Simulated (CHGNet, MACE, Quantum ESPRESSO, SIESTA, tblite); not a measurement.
# Bulk modulus two ways: random rock-salt alloy of NbC and TiC (64 atoms), QE, PBE

The cell holds 64 atoms (24 Nb, 32 C and 8 Ti). Recipe: rock-salt NbC, 2 x 2 x 2 conventional cells, 8 of 32 Nb sites given to Ti at random (x = 0.250), lattice by Vegard's rule (a = 4.434 Å); not relaxed, displaced by a Gaussian of 0.02 Å. Then the atoms were relaxed with MACE MP-0b3 medium in the fixed cell.

Calculated with Quantum ESPRESSO 7.5: PBE; plane waves, SSSP efficiency, 60/480 Ry; k-points Γ. The cell is scaled evenly by ±3 % in volume, and MACE MP-0b3 medium relaxes the atoms at each volume before the single point.

```
volume (Å³/atom)  energy less the middle row's (meV/atom)  pressure (GPa)
          10.573                                   14.474          11.617
          10.900                                    0.000           1.863
          11.227                                    4.436          -6.499
```

Task: Find the bulk modulus at the middle volume from the pressures and from the energies, and check the printed pressure against the slope of the energy (1 meV/Å³ = 0.16022 GPa).

Worked:

The step is h = 0.3270 Å³. From pressures: B = −V dP/dV = 10.900 × (11.617 − (-6.499)) / (2 × 0.3270) = 302 GPa.

From energies: B = V d²E/dV² = 10.900 × (14.474 + (4.436)) / 0.3270² = 1928 meV/Å³ = 309 GPa.

Slope: P = −dE/dV = −(4.436 − (14.474)) / (2 × 0.3270) = 15.3 meV/Å³ = 2.46 GPa, against 1.86 GPa printed.

The two moduli agree within 2 %.

A central difference over ±3 % overstates P by about B(1 + B′)(0.03)²/6, some 0.23 GPa for B′ = 4. The atoms follow MACE MP-0b3 medium, so this level's forces do work along the path, which enters the energies but not the printed pressures. A stress printed at a finite cutoff holds the number of plane waves fixed and tends to come out low, which is the sign found here.

Limits: three points, a static cell at zero temperature, the cell shape held; the modulus is that at 1.9 GPa, not at zero pressure.

Measured cost of this study's runs, whether or not they are used above (TiNb3C4, 64 atoms), on shared hosts:

| program | run | level | k-mesh | hardware | runs | wall time |
| --- | --- | --- | --- | --- | --- | --- |
| Quantum ESPRESSO's pw.x | SCF | PBE | 1×1×1 | 2 MPI ranks of Arm Neoverse V2 | 3 | 6.5 to 6.7 min each |

[Logs are printed without paths, hosts, clocks, repeated set-up lines and the standing remarks that a program may print on its own settings, such as how far it seeks lower states.]

[Hosts, paths, dates, database ids (printed as entryN), source tags and the programs' standing remarks are cut or masked in the printed files.]
